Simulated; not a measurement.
# PtSe2/PtSe2 (1T bilayer): band gap by G0W0 on PBE, part 2 of 2

Aim: the quasiparticle gap of PtSe2/PtSe2 (1T bilayer), starting from PBE.

PBE, then G0W0 on it, plane waves, PAW. Known limits of the many-body steps: finite bands, screening cutoff and k mesh; no spin-orbit coupling in G0W0; no spin polarisation.

So far. Step 2 (The PBE band structure): Over mesh and path the gap is 0.660 eV, from k = (0.067, 0.067, 0.000) to k = (0.250, 0.000, 0.000). The least direct gap found is 1.104 eV, at k = (0.200, 0.000, 0.000). On the 6×6×1 mesh alone the same run gives 0.954 eV, so that mesh misses an edge of PBE: 0.954 − 0.660 = +0.294 eV. The program's warnings for this run: xc potential rough in thin density.

In doubt: masses and optical values from hybrid runs of this build are listed as unsure (in some of the runs), which bears on the screening that GW takes from such a start.

## (4) Spin-orbit coupling in PBE

This run has two-component orbitals with spin-orbit coupling.

This step: DFT, PBE with spin-orbit coupling, plane waves, PAW.

input.yaml reads:

```yaml
crystal:
  lattice:
    - [3.7095733006, 0.0, 0.0]
    - [-1.8547866503, 3.2125847155, 0.0]
    - [0.0, 0.0, 39.6]
  atoms:
    - { symbol: Pt, position: [0.0, 0.0, 0.429850082] }
    - { symbol: Se, position: [0.3333333333, 0.6666666667, 0.4631258126] }
    - { symbol: Se, position: [0.6666666667, 0.3333333333, 0.3963541962] }
    - { symbol: Pt, position: [0.3333333333, 0.6666666667, 0.570149918] }
    - { symbol: Se, position: [0.6666666667, 0.3333333333, 0.6036458038] }
    - { symbol: Se, position: [0.0, 0.0, 0.5368741874] }
  periodic: [true, true, false]
kpoints:
  mp_grid: { grid: [6, 6, 1] }
  band_path:
    path:
      - [0.0, 0.0, 0.0]
      - [0.5, 0.0, 0.0]
      - [0.3333333333, 0.3333333333, 0.0]
      - [0.0666666667, 0.0666666667, 0.0]
      - [0.25, 0.0, 0.0]
      - [0.2, 0.0, 0.0]
    npoints: 1
hamiltonian:
  xc: pbe
scf:
  occupations: { method: fermi_dirac, width: 0.02 }
  n_extra_bands: 12
magnetization:
  noncollinear: true
  spin_orbit: true
output:
  eigenvalues: true
```

Launch:

```console
dft run input.yaml --threads 8 --pin off --max-ram 17510MiB --backend cpu --events-out ev --progress --plain --runs-dir out
```

Numbers of over 12 decimals in the logs are rounded to 6 here.

What it wrote:

```text
[...]
non-collinear run that drives no moment, with spin-orbit: no starting moment large enough to seed its density (crystal.atoms[].spin), no starting occupations that ask for one, no magnetisation constraint and no magnetic field, so the semilocal B_xc is pinned to zero
Crystal: 6 atoms, lattice volume = 471.926 Å³
Basis set: ecut = 420 eV, 9289 PW (Γ)
Bands: 112, of which v1, the nominal top of the filled ones, is band 100 counted from 1 (99 counted from 0)
Symmetry: 12 space group operations + 12 with time reversal
[...]
k-points: 7 of 36
Projection manifold: j_resolved (fully-relativistic pseudo-atomic orbitals)
[...]
SCF iter   1: F=—  HF=-46996.166625 eV  |F-HF|=—  |Δ(HF+E_count)|=         —  Δρ=4.29e-2  dr2=9.25e0  dr2_m=0.00e0 (ungated)  ethr=3.10e-3  |M|=0.00e0 ∫|m|=0.00e0 μB  |m|>n=0.0e0 m-floor=0.0e0 τ_xc=0.0e0  β_m=0.30  ⟨swp⟩=14.7  Hψ=2552  notcnv=0
[...]
spin=Noncollinear: Resta preconditioning applied to the charge; magnetization (m_x, m_y, m_z) channels mix plain (no charge-response kernel on spin).
SCF iter   2: F=—  HF=-46994.599291 eV  |F-HF|=—  |Δ(HF+E_count)|=    1.57e0  Δρ=1.67e-2  dr2=5.05e-1  dr2_m=0.00e0 (ungated)  ethr=3.10e-3  |M|=0.00e0 ∫|m|=0.00e0 μB  |m|>n=0.0e0 m-floor=0.0e0 τ_xc=0.0e0  β_m=0.32  ⟨swp⟩=3.3  Hψ=807  notcnv=0  defer=28
[...]
SCF iter  10: F=-46994.517684 eV  HF=-46994.517684 eV  |F-HF|=2.18e-10  |Δ(HF+E_count)|=   6.56e-7  Δρ=2.50e-6  dr2=7.10e-8  dr2_m=0.00e0 (ungated)  ethr=1.00e-10  |M|=0.00e0 ∫|m|=0.00e0 μB  |m|>n=0.0e0 m-floor=0.0e0 τ_xc=0.0e0  ⟨swp⟩=17.3  Hψ=1588  notcnv=0
SCF 1 converged in 10 iterations: F = -46994.517684 eV  dr2 = 7.10e-8
[...]
SCF converged after 10 iterations
Magnetization: |M| = 0.0000 μB,  M = (+0.0000, +0.0000, +0.0000) μB
Absolute magnetization: 0.0000 μB (∫|m|)
  site 0: m = (+0.0000, +0.0000, +0.0000) μB, |m| = 0.0000 μB  (R = 1.04 Å)
  site 1: m = (+0.0000, +0.0000, +0.0000) μB, |m| = 0.0000 μB  (R = 1.04 Å)
  site 2: m = (+0.0000, +0.0000, +0.0000) μB, |m| = 0.0000 μB  (R = 1.04 Å)
  site 3: m = (+0.0000, +0.0000, +0.0000) μB, |m| = 0.0000 μB  (R = 1.04 Å)
  site 4: m = (+0.0000, +0.0000, +0.0000) μB, |m| = 0.0000 μB  (R = 1.04 Å)
  site 5: m = (+0.0000, +0.0000, +0.0000) μB, |m| = 0.0000 μB  (R = 1.04 Å)
Free energy (F): -46994.517684 eV
[...]
Internal energy: -46994.517684 eV  (E = F + TS)
E sigma→0 (E₀):  -46994.517684 eV
Fermi energy:    -4.710144 eV
[...]
--- Band table (eV; the first three rows and the last of 7) ---
  k-point 0: bands = [... 96 lower, -5.4268, -5.4268, -5.3988, -5.3988, -2.8146, -2.8146, -2.7776, -2.7776, ... 8 higher]
  k-point 1: bands = [... 96 lower, -5.5998, -5.5998, -5.1760, -5.1760, -4.0848, -4.0848, -3.7940, -3.7940, ... 8 higher]
  k-point 2: bands = [... 96 lower, -6.2817, -6.2817, -5.9813, -5.9813, -4.1260, -4.1260, -3.4354, -3.4354, ... 8 higher]
  k-point 6: bands = [... 96 lower, -6.5406, -6.5406, -6.5153, -6.5153, -4.2642, -4.2642, -3.9112, -3.9112, ... 8 higher]
```

Run time: 26 s. Hardware: 8 threads of Arm Neoverse V2, shared host; peak memory 4 GiB.

This step gave:

- gap: 0.6424 eV
- valence top at: k = (0.067, 0.067, 0.000)
- conduction bottom at: k = (0.250, 0.000, 0.000)
- least direct gap: 1.035 eV
- cell height: 39.6 Å
- thickness between outer atoms: 8.209 Å
- ionisation potential (top face): 5.091 eV
- electron affinity (top face): 4.448 eV

Over mesh and listed points the gap is 0.642 eV, from k = (0.067, 0.067, 0.000) to k = (0.250, 0.000, 0.000). The least direct gap found is 1.035 eV, at k = (0.200, 0.000, 0.000). On the 6×6×1 mesh alone the same run gives 0.912 eV, so that mesh misses an edge of PBE+SOC: 0.912 − 0.642 = +0.270 eV. PBE+SOC against PBE: 0.642 − 0.660 = −0.018 eV, with the same mesh, set of files (read in its fully relativistic form for the spin-orbit run) and cutoff, and both edges at the same k points. The spin-orbit run sees mesh and listed points alone, so its gap is an upper bound: the coupling can move an edge off these points, and the change over the zone, its sign included where it is small, is not known.

## (5) The runs together

Each gap is the least one over the points named; times are wall times on shared hosts, not benchmarks. A G0W0 time includes the run's own self-consistent start. Runs with listed points see these and the mesh alone, so an edge that moves elsewhere is missed. Rows marked * are further runs, not shown as steps, whose inputs differ from the G0W0 step on the same start in the columns given; solver thresholds can differ too.

| level | mesh | files, cutoff | bands summed, screening | points | gap (eV) | valence top | conduction bottom | least direct gap (eV) | time |
| --- | --- | --- | --- | --- | --- | --- | --- | --- | --- |
| PBE | 6×6×1 | soft_2 PAW, 420 eV | - | mesh and path | 0.660 | (0.067, 0.067, 0.000) | (0.250, 0.000, 0.000) | 1.104 | 3.8 s |
| PBE+SOC | 6×6×1 | soft_2 PAW, 420 eV | - | mesh and listed points | 0.642 | (0.067, 0.067, 0.000) | (0.250, 0.000, 0.000) | 1.035 | 26 s |
| G0W0@PBE* | 6×6×1 | soft_2 PAW, 420 eV | 331, 41 eV | 6 of 7 irreducible mesh points | 1.435 | (0.000, 0.167, 0.000) | (0.333, 0.333, 0.000) | 1.647 | 70 s |
| G0W0@PBE | 6×6×1 | soft_2 PAW, 420 eV | 746, 75 eV | 6 of 7 irreducible mesh points | 1.510 | (0.000, 0.167, 0.000) | (0.333, 0.333, 0.000) | 1.715 | 5.7 min |

## (6) Outcome

```
PBE gap over mesh and path                       : 0.660 eV, from k = (0.067, 0.067, 0.000) to k = (0.250, 0.000, 0.000)
G0W0@PBE gap over 6 of 7 irreducible mesh points : 1.510 eV, from k = (0.000, 0.167, 0.000) to k = (0.333, 0.333, 0.000)
PBE+SOC gap over mesh and listed points          : 0.642 eV
GW settings                                      : 6×6×1 mesh, 696 empty bands, screening to 75 eV
known limits                                     : finite bands, screening cutoff and k mesh; no spin-orbit coupling in G0W0; no spin polarisation
```

Over 6 of 7 irreducible mesh points the G0W0 gap is 1.510 eV, from k = (0.000, 0.167, 0.000) to k = (0.333, 0.333, 0.000). The PBE gap of this run on the mesh is 0.954 eV. The two states that bound the G0W0 gap lie that far apart at the start, so the correction of the gap is 1.510 − 0.954 = +0.556 eV. The valence state moves by −5.428 − (−5.234) = −0.194 eV and the conduction state by −3.917 − (−4.279) = +0.362 eV, on the run's own scale; with 331 bands the edge states move by +0.123 and +0.604 eV, so the split between the edges depends on the bands and cutoff. Over mesh and path, PBE puts the valence top at k = (0.067, 0.067, 0.000) and conduction bottom at k = (0.250, 0.000, 0.000), where no G0W0 correction was computed. The G0W0 gap over the whole zone is therefore not known from this run; at its settings it can only be equal to or under the 1.510 eV found, and no correction is carried over from another point. For the start itself the gap is 0.660 eV over mesh and path and 0.954 eV on the mesh of the G0W0 run. From 331 bands and 41 eV to 746 bands and 75 eV the gap moves by 1.510 − 1.435 = +0.075 eV; bands and screening cutoff rise together, so their parts are not told apart. Two runs can't test a law of convergence, so the limit is not known. G0W0 on other starts in this series, not shown as steps and not all at these settings: 1.819 eV on HSE06 (6×6×1, soft_2 PAW, 373 bands, 45 eV). PBE+SOC against PBE: 0.642 − 0.660 = −0.018 eV, with the same mesh, set of files (read in its fully relativistic form for the spin-orbit run) and cutoff, and both edges at the same k points. The spin-orbit run sees mesh and listed points alone, so its gap is an upper bound: the coupling can move an edge off these points, and the change over the zone, its sign included where it is small, is not known. What spin-orbit coupling does to the G0W0 levels was not computed, so no sum with the G0W0 gap is formed. The G0W0 runs are scalar-relativistic. The runs have no spin polarisation, and the cell holds Pt; whether a magnetic state lies lower is not shown here. Where d states form a band edge, one-shot GW is known to depend on its start; the orbital character of the edges was not analysed here. No pair of G0W0 runs that differ in the mesh alone is shown (6×6×1 is a supercell whose nearest images lie 22 Å apart), so the error from the mesh is not known here. G0W0 is shown with one set of atomic data (soft_2 PAW), so the error from the files is not known here.

[Paths, hosts, dates, memory and timing lines, banners, echoed tables and standing remarks are left out of the program output.]

[Logs are printed without paths, hosts, clocks, repeated set-up lines and the standing remarks that a program may print on its own settings, such as how far it seeks lower states.]

[Runs of the session that timed out or met a known fault of the program may be left out.]

[Cells called generated may have been cut or substituted from an entry of the Crystallography Open Database or the Materials Project.]

[Hosts, paths, dates, database ids (printed as entryN), source tags and the programs' standing remarks are cut or masked in the printed files.]
